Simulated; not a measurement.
# Ba3PbO (model cell, started as antiperovskite): phonon inputs changed, part 2 of 2

Wanted: the effect of changed and faulty phonon settings on Ba3PbO (model cell, started as antiperovskite).

DFT PBEsol, scalar-relativistic, plane waves, PAW; PAW set soft_1.

So far, highest frequency on the path or at a solved wavevector (cm⁻¹): step 3 (response at finite wavevector) 284.

The structure was built from a prototype and need not be the compound's stable phase.

## 4. Test: a typed displacement of 0.3 Å

The change under test: a typed displacement of 0.3 Å. A short step drowns in force noise and a long one picks up anharmonic terms. Against the base run the input also has finite displacements, to which this key belongs, in place of linear response, in the unit cell and a cap on SCF iterations.

input.yaml

```yaml
crystal:
  lattice:
    - [5.4139058655, 0.0, 0.0]
    - [0.0, 5.4139058655, 0.0]
    - [0.0, 0.0, 5.4139058655]
  atoms:
    - { symbol: Pb, position: [0.0, 0.0, 0.0] }
    - { symbol: O, position: [0.5, 0.5, 0.5] }
    - { symbol: Ba, position: [0.5, 0.5, 0.0] }
    - { symbol: Ba, position: [0.5, 0.0, 0.5] }
    - { symbol: Ba, position: [0.0, 0.5, 0.5] }
kpoints:
  mp_grid: { grid: [8, 8, 8] }
hamiltonian:
  xc: pbesol
  pseudopotentials: { kind: paw, paw: { folder: soft_1 }, xc_functional: pbe }
scf:
  occupations: { method: methfessel_paxton, width: 0.2 }
  max_iter: 80
output:
  eigenvalues: true
phonons:
  method: fd
  supercell: [1, 1, 1]
  amplitude: 0.3
```

On the command line:

```
$ dft run input.yaml --threads 8 --pin off --max-ram 16384MiB --backend cpu --events-out ev --progress --plain --runs-dir out
```

Numbers of over 12 decimals in the logs are rounded to 6 here.

Output:

```text
[...]
Crystal: 5 atoms, lattice volume = 158.684 Å³
Basis set: ecut = 420 eV, 3071 PW (Γ), exchange–correlation on 80×80×80 points (8 copies of the dense FFT grid, shifted against one another)
Bands: 30, of which v1, the nominal top of the filled ones, is band 25 counted from 1 (24 counted from 0)
Symmetry: 48 space group operations
k-points: 35 of 512
[...]
SCF iter   1: F=—  HF=-29914.606073 eV  |F-HF|=—  |Δ(HF+E_count)|=         —  Δρ=9.53e-2  dr2=1.76e1  ethr=3.10e-3  ⟨swp⟩=8.1  Hψ=5423  notcnv=0
[...]
SCF iter  11: F=-29910.976234 eV  HF=-29910.976234 eV  |F-HF|=1.78e-10  |Δ(HF+E_count)|=  8.48e-10  S|Δr|=    0.00e0  Δρ=5.57e-7  dr2=5.13e-10  ethr=2.00e-12  ⟨swp⟩=8.0  Hψ=4564  notcnv=0
SCF 1 converged in 11 iterations: F = -29910.976234 eV  dr2 = 5.13e-10
[...]
Symmetry: 6 space group operations
k-points: 65 of 512 (time reversal used)
[...]
SCF iter  10: F=-29910.902849 eV  HF=-29910.902849 eV  |F-HF|=3.64e-12  |Δ(HF+E_count)|=  7.64e-11  S|Δr|=    0.00e0  Δρ=4.92e-8  dr2=6.81e-12  ethr=1.00e-12  ⟨swp⟩=4.9  Hψ=7029  notcnv=0
SCF 2 converged in 10 iterations: F = -29910.902849 eV  dr2 = 6.81e-12
[...]
SCF iter  11: F=-29910.909846 eV  HF=-29910.909846 eV  |F-HF|=1.46e-11  |Δ(HF+E_count)|=  4.37e-11  S|Δr|=    0.00e0  Δρ=9.22e-8  dr2=3.14e-11  ethr=1.00e-12  ⟨swp⟩=5.0  Hψ=6706  notcnv=0
SCF 3 converged in 11 iterations: F = -29910.909846 eV  dr2 = 3.14e-11
Symmetry: 2 space group operations
k-points: 150 of 512 (time reversal used)
[...]
SCF iter  11: F=-29910.857880 eV  HF=-29910.857880 eV  |F-HF|=1.46e-11  |Δ(HF+E_count)|=  2.18e-11  S|Δr|=    0.00e0  Δρ=1.06e-7  dr2=4.19e-11  ethr=1.00e-12  ⟨swp⟩=4.6  Hψ=15966  notcnv=0
SCF 4 converged in 11 iterations: F = -29910.857880 eV  dr2 = 4.19e-11
the harmonic batch is solved at displacements of 0.0375 Å and a dr2 threshold of 1.0e-9 eV too, to whose constants those of the typed 0.3 Å and 1.0e-9 eV are held (scf.occupations.method, Limitations)
SCF iter   1: F=—  HF=-29914.606073 eV  |F-HF|=—  |Δ(HF+E_count)|=         —  Δρ=9.53e-2  dr2=1.76e1  ethr=3.10e-3  ⟨swp⟩=8.1  Hψ=5423  notcnv=0
[...]
SCF iter  11: F=-29910.976234 eV  HF=-29910.976234 eV  |F-HF|=1.78e-10  |Δ(HF+E_count)|=  8.48e-10  S|Δr|=    0.00e0  Δρ=5.57e-7  dr2=5.13e-10  ethr=2.00e-12  ⟨swp⟩=8.0  Hψ=4564  notcnv=0
SCF 5 converged in 11 iterations: F = -29910.976234 eV  dr2 = 5.13e-10
[...]
SCF iter   9: F=-29910.975177 eV  HF=-29910.975177 eV  |F-HF|=2.18e-11  |Δ(HF+E_count)|=  2.55e-11  S|Δr|=    0.00e0  Δρ=1.31e-7  dr2=6.04e-11  ethr=1.00e-12  ⟨swp⟩=5.0  Hψ=7137  notcnv=0
SCF 6 converged in 9 iterations: F = -29910.975177 eV  dr2 = 6.04e-11
[...]
SCF iter   9: F=-29910.975272 eV  HF=-29910.975272 eV  |F-HF|=1.46e-11  |Δ(HF+E_count)|=  7.28e-12  S|Δr|=    0.00e0  Δρ=5.61e-8  dr2=1.05e-11  ethr=1.00e-12  ⟨swp⟩=4.1  Hψ=6603  notcnv=0
SCF 7 converged in 9 iterations: F = -29910.975272 eV  dr2 = 1.05e-11
[...]
SCF iter   9: F=-29910.974465 eV  HF=-29910.974465 eV  |F-HF|=0.00e0  |Δ(HF+E_count)|=  3.27e-11  S|Δr|=    0.00e0  Δρ=6.55e-8  dr2=1.05e-11  ethr=1.00e-12  ⟨swp⟩=4.1  Hψ=15307  notcnv=0
SCF 8 converged in 9 iterations: F = -29910.974465 eV  dr2 = 1.05e-11
WARN: the harmonic batch is taken at displacements of 0.0375 Å and a dr2 threshold of 1.0e-9 eV from here on, in place of the typed 0.3 Å and 1.0e-9 eV, a step that its levels, its solves or its constants may not bear out (scf.occupations.method, Limitations); of what is allowed (1 % of a squared frequency or a pattern's product, and what the solves leave) the two part by 22.26
[...]
SCF iter   1: F=—  HF=-29914.606073 eV  |F-HF|=—  |Δ(HF+E_count)|=         —  Δρ=9.53e-2  dr2=1.76e1  ethr=3.10e-3  ⟨swp⟩=8.1  Hψ=5423  notcnv=0
[...]
SCF iter  11: F=-29910.976234 eV  HF=-29910.976234 eV  |F-HF|=1.78e-10  |Δ(HF+E_count)|=  8.48e-10  S|Δr|=    0.00e0  Δρ=5.57e-7  dr2=5.13e-10  ethr=2.00e-12  ⟨swp⟩=8.0  Hψ=4564  notcnv=0
SCF 9 converged in 11 iterations: F = -29910.976234 eV  dr2 = 5.13e-10
[...]
SCF iter   9: F=-29910.975970 eV  HF=-29910.975970 eV  |F-HF|=3.64e-11  |Δ(HF+E_count)|=  2.18e-11  S|Δr|=    0.00e0  Δρ=5.67e-8  dr2=8.37e-12  ethr=1.00e-12  ⟨swp⟩=4.0  Hψ=6482  notcnv=0
SCF 10 converged in 9 iterations: F = -29910.975970 eV  dr2 = 8.37e-12
[...]
SCF iter   8: F=-29910.975993 eV  HF=-29910.975993 eV  |F-HF|=2.18e-11  |Δ(HF+E_count)|=  8.37e-11  S|Δr|=    0.00e0  Δρ=7.75e-8  dr2=2.02e-11  ethr=1.00e-12  ⟨swp⟩=4.9  Hψ=6986  notcnv=0
SCF 11 converged in 8 iterations: F = -29910.975993 eV  dr2 = 2.02e-11
[...]
SCF iter   8: F=-29910.975792 eV  HF=-29910.975792 eV  |F-HF|=3.64e-12  |Δ(HF+E_count)|=  2.40e-10  S|Δr|=    0.00e0  Δρ=1.29e-7  dr2=3.70e-11  ethr=1.00e-12  ⟨swp⟩=5.0  Hψ=16633  notcnv=0
SCF 12 converged in 8 iterations: F = -29910.975792 eV  dr2 = 3.70e-11
the harmonic batch is taken at displacements of 0.01875 Å and a dr2 threshold of 1.0e-9 eV from here on, in place of 0.0375 Å and 1.0e-9 eV, a step that its levels, its solves or its constants may not bear out (scf.occupations.method, Limitations); of what is allowed (1 % of a squared frequency or a pattern's product, and what the solves leave) the two part by 0.32
SCF converged after 11 iterations
[...]
Free energy (F): -29910.976234 eV
[...]
Internal energy: -29910.979893 eV  (E = F + TS)
E sigma→0 (E₀):  -29910.977148 eV
Entropy (-TS):   0.003659 eV (0.732 meV/atom)
Fermi energy:    9.694287 eV
[...]
--- Band table (eV; the first three rows and the last of 35) ---
  k-point 0: bands = [... 21 lower, 6.9752, 9.5493, 9.5493, 9.8095, 9.8095, 9.8095, 10.2744, 10.2744, ... 1 higher]
  k-point 1: bands = [... 21 lower, 6.9589, 9.0813, 9.6490, 9.6490, 9.6915, 9.8514, 10.1856, 10.5093, ... 1 higher]
  k-point 2: bands = [... 21 lower, 6.9232, 8.3007, 9.3909, 9.3909, 9.9650, 10.0944, 10.5273, 11.0429, ... 1 higher]
  k-point 34: bands = [... 21 lower, 5.3059, 9.6438, 9.6438, 9.6438, 10.6956, 10.6956, 10.6956, 11.9375, ... 1 higher]
--- Phonons: 3 displaced members + reference (amplitude 0.01875 Å, Σ member SCF iterations 25) ---
  symmetry images taken by strict's conditions (phonons.symmetry_images: auto; settled by no image being taken that strict refuses)
  ASR residual: 6.580e-4 → 0.000e0 eV/Å²; symmetrization residual: 2.243e-4 eV/Å²
  largest component of a force at the reference: 1.8e-29 eV/Å
  ASR residual per site (eV/Å²): 6.58e-4 5.59e-5 6.02e-4 6.02e-4 6.02e-4
[...]
zero-point energy: 0.073643 eV/cell   skipped modes (ω ≤ 0): 3   left out of the sums: 1.16e-4 of the cell's modes: C_V's classical limit lies that fraction below 3 k_B per atom; for a crystal, a wire or a layer, F and S can be off by more, and a phonons.interpolated_qmesh denser along its periods is the remedy for the sampling
```

It took 76 s on 8 threads of Arm Neoverse V1, shared host; peak memory 0.95 GiB.

Numbers from this step:

```yaml
sum_rule_residual_before_enforcement: 6.58e-4 eV/Å²
lowest_optical_zone_centre_mode: 41.38 cm⁻¹
```

Patterns of degenerate modes are one choice out of their space. The modes at Γ (shares of kinetic energy by element, %):

```tsv
mode	frequency (cm⁻¹)	symmetry	Pb %	O %	Ba %
1	0.0	acoustic	33	3	65
2	0.0	acoustic	33	3	65
3	0.0	acoustic	33	3	65
4	41.4	T2u	0	0	100
5	41.4	T2u	0	0	100
6	41.4	T2u	0	0	100
7	53.5	T1u	67	0	33
8	53.5	T1u	67	0	33
9	53.5	T1u	67	0	33
10	107.2	T1u	0	1	99
11	107.2	T1u	0	1	99
12	107.2	T1u	0	1	99
13	155.2	T1u	0	96	4
14	155.2	T1u	0	96	4
15	155.2	T1u	0	96	4
```

With finite displacements and a typed displacement of 0.3 Å in place of linear response, the modes at Γ move by less than 0.1 cm⁻¹. The program judged the typed step too long and went on with 0.01875 Å, as its log says.

## 5. Test: listed wavevectors

The change under test: listed wavevectors. Wavevectors can be solved one by one, with no interpolation.

input.yaml, as its differences from that of step 4:

```diff
@@ -18,3 +18,2 @@
   occupations: { method: methfessel_paxton, width: 0.2 }
-  max_iter: 80
 output:
@@ -22,4 +21,3 @@
 phonons:
-  method: fd
-  supercell: [1, 1, 1]
-  amplitude: 0.3
+  method: dfpt
+  qpoints: [[0.5, 0, 0], [0.5, 0.5, 0], [0.25, 0, 0]]
```

Output:

```text
Engine: dft, aarch64-unknown-linux-gnu
Pseudopotentials: kind: paw
Pseudopotential: Pb, paw, valence charge 14, recommended cutoff 420 eV (normal), soft_1/Pb.paw
Pseudopotential: O, paw, valence charge 6, recommended cutoff 420 eV (normal), soft_1/O.paw
Pseudopotential: Ba, paw, valence charge 10, recommended cutoff 420 eV (normal), soft_1/Ba.paw
Functional definition: PBEsol
  exchange = pbesol_x
  correlation = pbesol_c
Crystal: 5 atoms, lattice volume = 158.684 Å³
Basis set: ecut = 420 eV, 3071 PW (Γ), exchange–correlation on 80×80×80 points (8 copies of the dense FFT grid, shifted against one another)
Bands: 30, of which v1, the nominal top of the filled ones, is band 25 counted from 1 (24 counted from 0)
Symmetry: 48 space group operations
k-points: 35 of 512
Non-local potential: Pb, projectors of the file, l = 0: 2, l = 1: 2, l = 2: 2, l = 3: 1
Non-local potential: O, projectors of the file, l = 0: 2, l = 1: 2, l = 2: 1
Non-local potential: Ba, projectors of the file, l = 0: 3, l = 1: 2, l = 2: 2, l = 3: 2
PAW form: soft (Blöchl's): semilocal exchange-correlation on the pseudo side does not see the compensation charge
PAW frozen core: Pb, regenerated for the run's functional, and the local potential with it (the file was generated under x = pbe(κ = 0.804, μ = 0.219515), c = pbe(β = 0.066725))
PAW frozen core: O, regenerated for the run's functional, and the local potential with it (the file was generated under x = pbe(κ = 0.804, μ = 0.219515), c = pbe(β = 0.066725))
PAW frozen core: Ba, regenerated for the run's functional, and the local potential with it (the file was generated under x = pbe(κ = 0.804, μ = 0.219515), c = pbe(β = 0.066725))
PAW one-centre angular grid: Pb, 590 points (default); XC on 64 Gauss nodes
PAW one-centre angular grid: O, 110 points (default); XC on 64 Gauss nodes
PAW one-centre angular grid: Ba, 194 points (default); XC on 64 Gauss nodes
Initial density: superposition of atomic densities (chi_scale 0.1, normalization cell, long waves kept (reshape's long-wave potential 0.00 eV rms))
Initial wavefunctions: pseudopotential atomic-orbital guess
Functional: x = pbesol(κ = 0.804, μ = 0.123457), c = pbesol(β = 0.046)
SCF iter   1: F=—  HF=-29914.602228 eV  |F-HF|=—  |Δ(HF+E_count)|=         —  Δρ=9.55e-2  dr2=1.76e1  ethr=3.10e-3  ⟨swp⟩=10.7  Hψ=12787  notcnv=0
automatic band count: the SCF goes on with 35 bands, as 30 were too few: they end inside the smearing window of the response
preconditioner: auto → Kerker (q_TF=auto, 2.251 Å⁻¹)  [metal: Δε(μ)=0.015 eV  Ē_g=12.243 eV  σ=0.200 eV  W_gap=0.06  n_scr=26 (ndim 8)  ℏωp=19.6 eV  f_vac=0.000  D(μ)=2.37/eV (n_scr^D=18)]
SCF iter   2: F=—  HF=-29911.445361 eV  |F-HF|=—  |Δ(HF+E_count)|=    3.16e0  S|Δr|=    0.00e0  Δρ=2.87e-2  dr2=2.19e0  ethr=3.10e-3  ⟨swp⟩=3.0  Hψ=2876  notcnv=0  defer=113
SCF iter   3: F=—  HF=-29911.003479 eV  |F-HF|=—  |Δ(HF+E_count)|=   4.42e-1  S|Δr|=    0.00e0  Δρ=7.65e-3  dr2=1.56e-1  ethr=3.10e-3  ⟨swp⟩=2.5  Hψ=2254  notcnv=0  defer=112
SCF iter   4: F=—  HF=-29910.978463 eV  |F-HF|=—  |Δ(HF+E_count)|=   2.50e-2  S|Δr|=    0.00e0  Δρ=1.81e-3  dr2=1.16e-2  ethr=3.13e-4  ⟨swp⟩=3.1  Hψ=2381  notcnv=0  defer=108
SCF iter   5: F=—  HF=-29910.976970 eV  |F-HF|=—  |Δ(HF+E_count)|=   1.49e-3  S|Δr|=    0.00e0  Δρ=6.89e-4  dr2=2.95e-3  ethr=2.33e-5  ⟨swp⟩=2.0  Hψ=1331  notcnv=0  defer=108
SCF iter   6: F=—  HF=-29910.976370 eV  |F-HF|=—  |Δ(HF+E_count)|=   6.00e-4  S|Δr|=    0.00e0  Δρ=2.79e-4  dr2=3.49e-4  ethr=5.90e-6  ⟨swp⟩=2.3  Hψ=1496  notcnv=0  defer=108
SCF iter   7: F=—  HF=-29910.976258 eV  |F-HF|=—  |Δ(HF+E_count)|=   1.12e-4  S|Δr|=    0.00e0  Δρ=1.73e-4  dr2=1.02e-4  ethr=6.98e-7  ⟨swp⟩=2.1  Hψ=1753  notcnv=0  defer=108
SCF iter   8: F=—  HF=-29910.976239 eV  |F-HF|=—  |Δ(HF+E_count)|=   1.90e-5  S|Δr|=    0.00e0  Δρ=3.92e-5  dr2=6.93e-6  ethr=2.03e-7  ⟨swp⟩=2.0  Hψ=1216  notcnv=0  defer=108
SCF iter   9: F=—  HF=-29910.976234 eV  |F-HF|=—  |Δ(HF+E_count)|=   5.06e-6  S|Δr|=    0.00e0  Δρ=7.22e-6  dr2=9.80e-8  ethr=1.39e-8  ⟨swp⟩=2.4  Hψ=1732  notcnv=0  defer=108
SCF iter  10: F=—  HF=-29910.976234 eV  |F-HF|=—  |Δ(HF+E_count)|=   2.05e-8  S|Δr|=    0.00e0  Δρ=1.38e-6  dr2=3.65e-9  ethr=1.96e-10  ⟨swp⟩=2.5  Hψ=1819  notcnv=0  defer=108
SCF iter  11: F=—  HF=-29910.976234 eV  |F-HF|=—  |Δ(HF+E_count)|=  2.76e-10  S|Δr|=    0.00e0  Δρ=2.77e-7  dr2=1.43e-10  ethr=7.30e-12  ⟨swp⟩=2.0  Hψ=1852  notcnv=0  defer=108
SCF iter  12: F=-29910.976234 eV  HF=-29910.976234 eV  |F-HF|=7.28e-12  |Δ(HF+E_count)|=  3.64e-12  S|Δr|=    0.00e0  Δρ=6.37e-8  dr2=7.97e-12  ethr=1.00e-12  ⟨swp⟩=14.0  Hψ=8061  notcnv=0
SCF 1 converged in 12 iterations: F = -29910.976234 eV  dr2 = 7.97e-12
[...]
NSCF: frozen V_eff on 35 k-points
NSCF: frozen V_eff on 125 k-points
DFPT response loops at q = (0, 0, 0) (fractional): preconditioner auto → Kerker (q_TF=auto, 2.251 Å⁻¹) (partly filled bands, converged f_vac=0.000); β = 1.00, the filter's whole step (`scf.mixing.beta` (0.50) is not read by the response loops under this deck's `scf.mixing.preconditioner`; to damp them name `kerker` or `kerker_dos`, under which they read `scf.mixing.beta`, and type it under 1.00, their step now; both keys bind the ground state too); Broyden in place of MSR1
NSCF: frozen V_eff on 250 k-points
DFPT response loops at q = (0.5, 0, 0) (fractional): mixed as the last ones told, above
NSCF: frozen V_eff on 250 k-points
DFPT response loops at q = (0.5, 0.5, 0) (fractional): mixed as the last ones told, above
NSCF: frozen V_eff on 400 k-points
DFPT response loops at q = (0.25, 0, 0) (fractional): mixed as the last ones told, above
```

The job ended after 4 min (8 threads; peak memory 2.9 GiB).

The run was cut off at the time limit after its SCF cycle had converged; no result of it is taken.

The program's message: “Warning:”

## 6. Results

| Property | Result |
| --- | --- |
| highest optical mode at the zone centre (no LO-TO term), base | 155 cm⁻¹ |
| lowest optical zone-centre mode, base | 41.4 cm⁻¹ |
| highest optical mode at the zone centre (no LO-TO term), a typed displacement of 0.3 Å | 155 cm⁻¹ |
| lowest optical zone-centre mode, a typed displacement of 0.3 Å | 41.4 cm⁻¹ |

**Reading.** With finite displacements and a typed displacement of 0.3 Å in place of linear response, the modes at Γ move by less than 0.1 cm⁻¹. The program judged the typed step too long and went on with 0.01875 Å, as its log says. With listed wavevectors the run was stopped at its time limit after 240 s, which says nothing on the setting. The base run itself has imaginary modes: it ran to its end, but the structure is not a minimum. With no gap, or one that is small against the smearing, the frequencies hang on the k mesh and the smearing, most of all near Kohn anomalies. Spin-orbit coupling is left out, which can matter for the heavy elements here. The PAW files were made for PBE and serve the other functionals too. The starting cell was built on a prototype and not taken from a measurement, so the phase need not exist. These are harmonic frequencies at zero temperature: anharmonic shifts, linewidths and thermal expansion are left out.

[Logs are printed without paths, hosts, clocks, repeated set-up lines and the standing remarks that a program may print on its own settings, such as how far it seeks lower states.]

[Hosts, paths, dates, database ids (printed as entryN), source tags and the programs' standing remarks are cut or masked in the printed files.]
